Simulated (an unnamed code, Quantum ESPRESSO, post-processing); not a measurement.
# Hf2NS2 MXene, 1 layer: capacitance across a vacuum gap, part 4 of 5

How does the Fermi level of Hf2NS2 MXene, 1 layer move as charge is added against a counter-electrode?

Quantum ESPRESSO 7.5; plane-wave DFT, LDA, GBRV ultrasoft pseudopotentials; geometry by the unnamed code with PAW datasets.

So far. Step 6 (SCF with pw.x: charge 0.0134 e): The electrode's potential over the Fermi level goes from 5.839 to 6.903 eV, the far face's from 5.837 to 5.839 eV. Step 7 (Self-consistent run: charge 0.0269 e): The electrode's potential over the Fermi level goes from 6.903 to 7.978 eV, the far face's from 5.839 to 5.834 eV.

## Step 8: SCF with pw.x: charge 0.0538 e

File q5.in:

```
&control
  prefix = 'q5'
  outdir = './out'
  pseudo_dir = './pseudo'
  calculation = 'scf'
  tprnfor = .true.
/
&system
  ibrav = 0
  nat = 5
  ntyp = 3
  ecutwfc = 40
  ecutrho = 200
  occupations = 'smearing'
  smearing = 'fd'
  degauss = 0.004
  assume_isolated = 'esm'
  esm_bc = 'bc3'
  tot_charge = 0.0538
/
&electrons
  conv_thr = 1e-08
  mixing_beta = 0.4
  electron_maxstep = 120
  mixing_mode = 'local-TF'
  startingpot = 'file'
/
ATOMIC_SPECIES
  S   32.0600  s_lda_v1.4.uspp.F.UPF
  Hf  178.4900  hf_lda_v1.uspp.F.UPF
  N   14.0070  n_lda_v1.2.uspp.F.UPF
CELL_PARAMETERS angstrom
  3.41123591154135 0.00000000000000 0.00000000000000
  -1.70561795577067 2.95421695769657 -0.00000000000000
  0.00000000000000 -0.00000000000000 22.24844945020000
ATOMIC_POSITIONS crystal
  S   0.333333333333 0.666666666667 0.007414703576
  Hf  0.666666666667 0.333333333333 0.077306723476
  N   0.000000000000 -0.000000000000 0.134840855313
  Hf  0.333333333333 0.666666666667 0.192374995051
  S   0.666666666667 0.333333333333 0.262267011252
K_POINTS automatic
  24 24 1 0 0 0
```

Command:

```console
$ cp -r out/q4.save out/q5.save
$ OMP_NUM_THREADS=1 mpirun -n 4 pw.x -nk 4 -in q5.in > q5.out
```

What it wrote:

```text
[banner, memory and clock lines left out]
Program PWSCF v.7.5 starts
[...]
Message from routine setup:
[...]
number of electrons       =        40.95
     number of Kohn-Sham states=           25
     kinetic-energy cutoff     =      40.0000  Ry
     charge density cutoff     =     200.0000  Ry
[...]
number of k points=    61  Fermi-Dirac smearing, width (Ry)=  0.0040
[...]
Dense  grid:    72363 G-vectors     FFT dimensions: (  30,  30, 192)
[...]
The initial density is read from file :
[...]
negative rho (up, down):  2.199E-01 0.000E+00
     Starting wfcs are   38 randomized atomic wfcs
[...]
negative rho (up, down):  2.200E-01 0.000E+00
[...]
estimated scf accuracy    <       0.11074548 Ry
[...]
negative rho (up, down):  2.213E-01 0.000E+00
[...]
estimated scf accuracy    <       0.07301621 Ry
[...]
negative rho (up, down):  2.212E-01 0.000E+00
[...]
estimated scf accuracy    <       0.00525205 Ry
[...]
negative rho (up, down):  2.205E-01 0.000E+00
[...]
estimated scf accuracy    <       0.02795333 Ry
[...]
negative rho (up, down):  2.198E-01 0.000E+00
[...]
estimated scf accuracy    <       0.01233540 Ry
[...]
negative rho (up, down):  2.198E-01 0.000E+00
[...]
estimated scf accuracy    <       0.00197286 Ry
[...]
negative rho (up, down):  2.198E-01 0.000E+00
[...]
estimated scf accuracy    <       0.00072455 Ry
[...]
negative rho (up, down):  2.198E-01 0.000E+00
[...]
estimated scf accuracy    <       0.00115446 Ry
[...]
negative rho (up, down):  2.199E-01 0.000E+00
[...]
estimated scf accuracy    <       0.00137495 Ry
[...]
negative rho (up, down):  2.200E-01 0.000E+00
[...]
estimated scf accuracy    <       0.00073341 Ry
[...]
negative rho (up, down):  2.199E-01 0.000E+00
[...]
estimated scf accuracy    <       0.00116585 Ry
[...]
negative rho (up, down):  2.199E-01 0.000E+00
[...]
estimated scf accuracy    <       0.00111034 Ry
[...]
negative rho (up, down):  2.198E-01 0.000E+00
[...]
estimated scf accuracy    <       0.00071181 Ry
[...]
negative rho (up, down):  2.200E-01 0.000E+00
[...]
estimated scf accuracy    <       0.00063426 Ry
[...]
negative rho (up, down):  2.200E-01 0.000E+00
[...]
estimated scf accuracy    <       0.00023316 Ry
[...]
negative rho (up, down):  2.200E-01 0.000E+00
[...]
estimated scf accuracy    <       0.00018514 Ry
[...]
negative rho (up, down):  2.199E-01 0.000E+00
[...]
estimated scf accuracy    <       0.00004905 Ry
[...]
negative rho (up, down):  2.200E-01 0.000E+00
[...]
estimated scf accuracy    <       0.00000681 Ry
[...]
negative rho (up, down):  2.200E-01 0.000E+00
[...]
estimated scf accuracy    <       0.00004669 Ry
[...]
negative rho (up, down):  2.200E-01 0.000E+00
[...]
estimated scf accuracy    <       0.00004600 Ry
[...]
negative rho (up, down):  2.200E-01 0.000E+00
[...]
estimated scf accuracy    <       0.00003150 Ry
[...]
negative rho (up, down):  2.200E-01 0.000E+00
[...]
estimated scf accuracy    <       0.00002508 Ry
[...]
negative rho (up, down):  2.200E-01 0.000E+00
[...]
estimated scf accuracy    <       0.00003105 Ry
[...]
negative rho (up, down):  2.200E-01 0.000E+00
[...]
estimated scf accuracy    <       0.00002941 Ry
[...]
negative rho (up, down):  2.199E-01 0.000E+00
[...]
estimated scf accuracy    <       0.00002972 Ry
[...]
negative rho (up, down):  2.199E-01 0.000E+00
[...]
estimated scf accuracy    <       0.00000298 Ry
[...]
negative rho (up, down):  2.199E-01 0.000E+00
[...]
estimated scf accuracy    <       0.00000259 Ry
[...]
negative rho (up, down):  2.199E-01 0.000E+00
[...]
estimated scf accuracy    <       0.00000310 Ry
[...]
negative rho (up, down):  2.200E-01 0.000E+00
[...]
estimated scf accuracy    <       0.00000170 Ry
[...]
negative rho (up, down):  2.200E-01 0.000E+00
[...]
estimated scf accuracy    <       0.00000064 Ry
[...]
negative rho (up, down):  2.200E-01 0.000E+00
[...]
estimated scf accuracy    <       0.00000174 Ry
[...]
negative rho (up, down):  2.200E-01 0.000E+00
[...]
estimated scf accuracy    <       0.00000040 Ry
[...]
negative rho (up, down):  2.200E-01 0.000E+00
[...]
estimated scf accuracy    <       0.00000268 Ry
[...]
negative rho (up, down):  2.200E-01 0.000E+00
[...]
estimated scf accuracy    <       0.00000203 Ry
[...]
negative rho (up, down):  2.200E-01 0.000E+00
[...]
estimated scf accuracy    <       0.00000003 Ry
[...]
negative rho (up, down):  2.200E-01 0.000E+00
[...]
estimated scf accuracy    <       0.00000019 Ry
[...]
negative rho (up, down):  2.200E-01 0.000E+00
[...]
estimated scf accuracy    <       0.00000004 Ry
[...]
negative rho (up, down):  2.200E-01 0.000E+00
[...]
estimated scf accuracy    <       0.00000003 Ry
[...]
negative rho (up, down):  2.200E-01 0.000E+00
[...]
the Fermi energy is   -10.1337 ev
!    total energy              =    -386.06351115 Ry
     estimated scf accuracy    <          8.4E-09 Ry
     smearing contrib. (-TS)   =      -0.00082958 Ry
     internal energy E=F+TS    =    -386.06268157 Ry
[...]
one-electron contribution =  -15633.10210887 Ry
     hartree contribution      =    7801.75782849 Ry
     xc contribution           =    -172.80511642 Ry
     ewald contribution        =    7618.08671523 Ry
     convergence has been achieved in  39 iterations
     negative rho (up, down):  2.200E-01 0.000E+00
[...]
Total force =     0.036124     Total SCF correction =     0.000429
[...]
```

Numbers from this step:

- Fermi energy: -10.13 eV
- vacuum line at the lower end of the cell, over the Fermi level: 5.823 eV
- slope of the potential above: 0.9676 eV/Å
- vacuum line at the upper end of the cell, over the Fermi level: 10.13 eV

The electrode's potential over the Fermi level goes from 7.978 to 10.135 eV, the far face's from 5.834 to 5.823 eV.

Gauss's law asks for a slope of 180.95 q/A = 0.966 eV/Å in the gap; the run gives 0.968.

Each curve counts from the Fermi level of its own run.

The runs together. The potential energy by z:

| z (Å) | potential at -0.0269 e (eV) | potential at -0.0134 e (eV) | potential at 0 e (eV) | potential at 0.0134 e (eV) | potential at 0.0269 e (eV) | potential at 0.0538 e (eV) |
| --- | --- | --- | --- | --- | --- | --- |
| -11 | 5.85 | 5.84 | 5.84 | 5.84 | 5.83 | 5.82 |
| -10 | 5.85 | 5.84 | 5.84 | 5.84 | 5.83 | 5.82 |
| -9 | 5.85 | 5.84 | 5.84 | 5.84 | 5.83 | 5.82 |
| -8 | 5.85 | 5.84 | 5.84 | 5.84 | 5.83 | 5.82 |
| -7 | 5.85 | 5.84 | 5.84 | 5.84 | 5.83 | 5.82 |
| -6 | 5.85 | 5.84 | 5.84 | 5.84 | 5.83 | 5.82 |
| -5 | 5.85 | 5.84 | 5.84 | 5.84 | 5.83 | 5.82 |
| -4 | 5.85 | 5.84 | 5.84 | 5.84 | 5.83 | 5.82 |
| -3 | 5.85 | 5.84 | 5.83 | 5.84 | 5.83 | 5.82 |
| -2 | 5.80 | 5.80 | 5.79 | 5.80 | 5.79 | 5.78 |
| -1 | 4.74 | 4.73 | 4.73 | 4.73 | 4.73 | 4.72 |
| 0 | -9.81 | -9.82 | -9.82 | -9.82 | -9.82 | -9.83 |
| 1 | -5.55 | -5.56 | -5.56 | -5.56 | -5.56 | -5.57 |
| 2 | -6.63 | -6.63 | -6.64 | -6.63 | -6.64 | -6.64 |
| 3 | -9.37 | -9.37 | -9.37 | -9.37 | -9.37 | -9.37 |
| 4 | -6.66 | -6.65 | -6.64 | -6.62 | -6.61 | -6.59 |
| 5 | -5.59 | -5.57 | -5.54 | -5.51 | -5.49 | -5.45 |
| 6 | -9.85 | -9.82 | -9.78 | -9.75 | -9.71 | -9.64 |
| 7 | 4.51 | 4.62 | 4.73 | 4.85 | 4.96 | 5.20 |
| 8 | 5.18 | 5.49 | 5.80 | 6.11 | 6.43 | 7.08 |
| 9 | 4.75 | 5.29 | 5.84 | 6.39 | 6.95 | 8.08 |
| 10 | 4.27 | 5.05 | 5.84 | 6.63 | 7.43 | 9.04 |
| 11 | 3.79 | 4.81 | 5.84 | 6.87 | 7.92 | 10.0 |

## Step 9: Potential against charge, and the capacitance

Read from the output:

| Item | Value |
| --- | --- |
| mean capacitance (straight-line fit) | 2.001 μF/cm² |
| effective gap ε₀/C | 4.424 Å |

Table of electrode's potential less the Fermi level by charge of the slab:

| charge of the slab (1e13 e/cm²) | electrode's potential less the Fermi level (eV) |
| --- | --- |
| -2.67 | 3.72 |
| -1.33 | 4.78 |
| 0.00 | 5.84 |
| 1.33 | 6.90 |
| 2.67 | 7.98 |
| 5.34 | 10.1 |

Differential capacitance against charge of the slab:

| charge of the slab (1e13 e/cm²) | differential capacitance (μF/cm²) |
| --- | --- |
| -2.00 | 2.03 |
| -0.66 | 2.02 |
| 0.66 | 2.00 |
| 2.00 | 2.00 |
| 4.00 | 1.98 |

## Step 10: SCF with pw.x: between two electrodes with a field of -0.004 Ry/bohr

bc2 puts electrodes at both ends of the cell; esm_efield times the cell length sets the bias between them, and the slab stays neutral.

File bc2.in:

```
&control
  prefix = 'bc2'
  outdir = './out'
  pseudo_dir = './pseudo'
  calculation = 'scf'
  tprnfor = .true.
/
&system
  ibrav = 0
  nat = 5
  ntyp = 3
  ecutwfc = 40
  ecutrho = 200
  occupations = 'smearing'
  smearing = 'fd'
  degauss = 0.004
  assume_isolated = 'esm'
  esm_bc = 'bc2'
  esm_efield = -0.004
/
&electrons
  conv_thr = 1e-07
  mixing_beta = 0.4
  electron_maxstep = 120
  mixing_mode = 'local-TF'
/
ATOMIC_SPECIES
  S   32.0600  s_lda_v1.4.uspp.F.UPF
  Hf  178.4900  hf_lda_v1.uspp.F.UPF
  N   14.0070  n_lda_v1.2.uspp.F.UPF
CELL_PARAMETERS angstrom
  3.41123591154135 0.00000000000000 0.00000000000000
  -1.70561795577067 2.95421695769657 -0.00000000000000
  0.00000000000000 -0.00000000000000 22.24844945020000
ATOMIC_POSITIONS crystal
  S   0.333333333333 0.666666666667 -0.127426153838
  Hf  0.666666666667 0.333333333333 -0.057534133938
  N   0.000000000000 -0.000000000000 -0.000000002102
  Hf  0.333333333333 0.666666666667 0.057534137636
  S   0.666666666667 0.333333333333 0.127426153838
K_POINTS automatic
  24 24 1 0 0 0
```

Command:

```console
$ OMP_NUM_THREADS=1 mpirun -n 4 pw.x -nk 4 -in bc2.in > bc2.out
```

What it wrote:

```text
[banner, memory and clock lines left out]
Program PWSCF v.7.5 starts
[citation notice left out]

[...]
Message from routine setup:
[...]
bravais-lattice index     =            0
     lattice parameter (alat)  =       6.4463  a.u.
     unit-cell volume          =    1513.0403 (a.u.)^3
     number of atoms/cell      =            5
     number of atomic types    =            3
     number of electrons       =        41.00
     number of Kohn-Sham states=           25
     kinetic-energy cutoff     =      40.0000  Ry
     charge density cutoff     =     200.0000  Ry
     scf convergence threshold =      1.0E-07
     mixing beta               =       0.4000
     number of iterations used =            8  local-TF  mixing
     Exchange-correlation= SLA  PZ   NOGX NOGC
                           (   1   1   0   0   0   0   0)

     Effective Screening Medium Method
     Boundary Conditions: Metal-Slab-Metal
     total charge in unit cell        =   0.0000
     field strength                   =  -0.0040 Ry/a.u.
     grid points for fit at edges     =        4

[...]
PseudoPot. # 1 for S  read from file:
     ./pseudo/s_lda_v1.4.uspp.F.UPF
     Pseudo is Ultrasoft + core correction, Zval =  6.0
     Generated by new atomic code, or converted to UPF format
     Using radial grid of  907 points,  6 beta functions with:
                l(1) =   0
                l(2) =   0
                l(3) =   1
                l(4) =   1
                l(5) =   2
                l(6) =   2
     Q(r) pseudized with  8 coefficients,  rinner =    1.300   1.300   1.300
                                                       1.300   1.300

     PseudoPot. # 2 for Hf read from file:
     ./pseudo/hf_lda_v1.uspp.F.UPF
     Pseudo is Ultrasoft + core correction, Zval = 12.0
     Generated by new atomic code, or converted to UPF format
     Using radial grid of  921 points,  8 beta functions with:
                l(1) =   0
                l(2) =   0
                l(3) =   0
                l(4) =   1
                l(5) =   1
                l(6) =   2
                l(7) =   2
                l(8) =   3
     Q(r) pseudized with  6 coefficients,  rinner =    1.200   1.200   1.200
                                                       1.200   1.200   1.200
                                                       1.200

     PseudoPot. # 3 for N  read from file:
     ./pseudo/n_lda_v1.2.uspp.F.UPF
     Pseudo is Ultrasoft + core correction, Zval =  5.0
     Generated by new atomic code, or converted to UPF format
     Using radial grid of  729 points,  4 beta functions with:
                l(1) =   0
                l(2) =   0
                l(3) =   1
                l(4) =   1
     Q(r) pseudized with  8 coefficients,  rinner =    0.900   0.900   0.900

     atomic species   valence    mass     pseudopotential
     S                 6.00    32.06000     S ( 1.00)
     Hf               12.00   178.49000     Hf( 1.00)
     N                 5.00    14.00700     N ( 1.00)

      6 Sym. Ops. (no inversion) found

[...]
number of k points=    61  Fermi-Dirac smearing, width (Ry)=  0.0040
[...]
Dense  grid:    72363 G-vectors     FFT dimensions: (  30,  30, 192)

     Smooth grid:    51523 G-vectors     FFT dimensions: (  25,  25, 180)

     Check: negative core charge=   -0.000015

     Initial potential from superposition of free atoms

     starting charge      36.9999, renormalised to      41.0000

     negative rho (up, down):  2.311E-01 0.000E+00
     Starting wfcs are   38 randomized atomic wfcs

     Self-consistent Calculation

     iteration #  1     ecut=    40.00 Ry     beta= 0.40
     Davidson diagonalization with overlap
     ethr =  1.00E-02,  avg # of iterations =  3.7

     negative rho (up, down):  2.069E-01 0.000E+00

     total energy              =    -386.60144969 Ry
     estimated scf accuracy    <       4.25863754 Ry

     iteration #  2     ecut=    40.00 Ry     beta= 0.40
[...]
negative rho (up, down):  1.780E-01 0.000E+00

[...]
total energy              =    -385.68468239 Ry
     estimated scf accuracy    <       2.12487490 Ry

     iteration #  3     ecut=    40.00 Ry     beta= 0.40
[...]
negative rho (up, down):  1.869E-01 0.000E+00

[...]
total energy              =    -385.92238022 Ry
     estimated scf accuracy    <       0.29467370 Ry

     iteration #  4     ecut=    40.00 Ry     beta= 0.40
[...]
negative rho (up, down):  2.023E-01 0.000E+00

[...]
total energy              =    -386.02877834 Ry
     estimated scf accuracy    <       0.19281904 Ry

     iteration #  5     ecut=    40.00 Ry     beta= 0.40
[...]
negative rho (up, down):  2.107E-01 0.000E+00

[...]
total energy              =    -386.05923854 Ry
     estimated scf accuracy    <       0.07517265 Ry

     iteration #  6     ecut=    40.00 Ry     beta= 0.40
[...]
c_bands:  2 eigenvalues not converged
[...]
negative rho (up, down):  2.154E-01 0.000E+00

[...]
total energy              =    -386.09321574 Ry
     estimated scf accuracy    <       0.05332365 Ry

[...]
iteration # 32     ecut=    40.00 Ry     beta= 0.40
[...]
c_bands:  1 eigenvalues not converged
[...]
negative rho (up, down):  2.194E-01 0.000E+00

[...]
total energy              =    -386.09529319 Ry
     estimated scf accuracy    <       0.00000444 Ry

     iteration # 33     ecut=    40.00 Ry     beta= 0.40
[...]
negative rho (up, down):  2.194E-01 0.000E+00

[...]
total energy              =    -386.09530101 Ry
     estimated scf accuracy    <       0.00000035 Ry

     iteration # 34     ecut=    40.00 Ry     beta= 0.40
[...]
negative rho (up, down):  2.193E-01 0.000E+00

[...]
total energy              =    -386.09531231 Ry
     estimated scf accuracy    <       0.00000014 Ry

     iteration # 35     ecut=    40.00 Ry     beta= 0.40
[...]
negative rho (up, down):  2.193E-01 0.000E+00

[...]
End of self-consistent calculation

          k = 0.0000 0.0000 0.0000 (  6541 PWs)   bands (ev):

   -69.2926 -69.2615 -38.2207 -37.8665 -37.8665 -37.8447 -37.8118 -37.8118
   -22.3420 -20.0996 -19.6615 -13.4505 -11.7198 -11.7198 -10.9144  -8.9971
    -8.8292  -8.8292  -7.7304  -7.7304  -6.3658  -6.3657  -6.0475  -4.9680
    -3.9419

          k = 0.0000 0.0481 0.0000 (  6541 PWs)   bands (ev):

   -69.2922 -69.2613 -38.2187 -37.8796 -37.8686 -37.8384 -37.8174 -37.8125
   -22.3229 -20.0835 -19.6617 -13.4205 -11.7965 -11.7113 -10.8194  -9.2689
    -8.8285  -8.6270  -7.9233  -7.8113  -6.3682  -6.2746  -6.0020  -4.8989
    -4.4023

[...]
the Fermi energy is    -6.9852 ev

!    total energy              =    -386.09530828 Ry
     estimated scf accuracy    <          5.1E-09 Ry
     smearing contrib. (-TS)   =      -0.00086023 Ry
     internal energy E=F+TS    =    -386.09444805 Ry

     The total energy is F=E-TS. E is the sum of the following terms:
     one-electron contribution =   -9965.39760575 Ry
     hartree contribution      =    4972.59889497 Ry
     xc contribution           =    -172.83876063 Ry
     ewald contribution        =    4779.54302336 Ry

     convergence has been achieved in  35 iterations

     negative rho (up, down):  2.193E-01 0.000E+00

     Forces acting on atoms (cartesian axes, Ry/au):

     atom    1 type  1   force =     0.00000000    0.00000000    0.02275123
     atom    2 type  2   force =     0.00000000    0.00000000    0.00719059
     atom    3 type  3   force =     0.00000000    0.00000000   -0.00074610
     atom    4 type  2   force =     0.00000000    0.00000000   -0.00522911
     atom    5 type  1   force =     0.00000000    0.00000000   -0.02401545

     Total force =     0.034263     Total SCF correction =     0.000246

[...]
```

Numbers from this step:

| Property | Result |
| --- | --- |
| Fermi energy | -6.985 eV |
| slope of the potential below | 0.1543 eV/Å |
| vacuum line at the lower end of the cell, over the Fermi level | 4.697 eV |
| slope of the potential above | 0.1543 eV/Å |
| vacuum line at the upper end of the cell, over the Fermi level | 6.985 eV |

Electrostatic potential energy of an electron; zero at the Fermi level. Potential energy, planar mean against z:

| z (Å) | potential energy, planar mean (eV) |
| --- | --- |
| -11 | 4.72 |
| -10 | 4.87 |
| -9 | 5.02 |
| -8 | 5.18 |
| -7 | 5.33 |
| -6 | 5.49 |
| -5 | 5.60 |
| -4 | 4.65 |
| -3 | -9.77 |
| -2 | -5.57 |
| -1 | -6.64 |
| 0 | -9.40 |
| 1 | -6.62 |
| 2 | -5.54 |
| 3 | -9.72 |
| 4 | 4.80 |
| 5 | 6.00 |
| 6 | 6.19 |
| 7 | 6.35 |
| 8 | 6.50 |
| 9 | 6.66 |
| 10 | 6.81 |
| 11 | 6.97 |

The set field of -0.103 V/Å over 22.2 Å is a bias of 2.29 V; the two ends of the cell differ by 2.29 eV. The slope in the vacuum is 0.154 eV/Å in size, more than the set field, because the slab carries little of the drop.

(Continued in part 5 of 5.)

[Logs are printed without paths, hosts, clocks, repeated set-up lines and the standing remarks that a program may print on its own settings, such as how far it seeks lower states.]

[Hosts, paths, dates, database ids (printed as entryN), source tags and the programs' standing remarks are cut or masked in the printed files.]

[Maps of the electrostatic potential energy from the unnamed code leave out the sawtooth potential of an applied field or a dipole correction, so their vacuum need not be flat; planar profiles and work functions include it.]
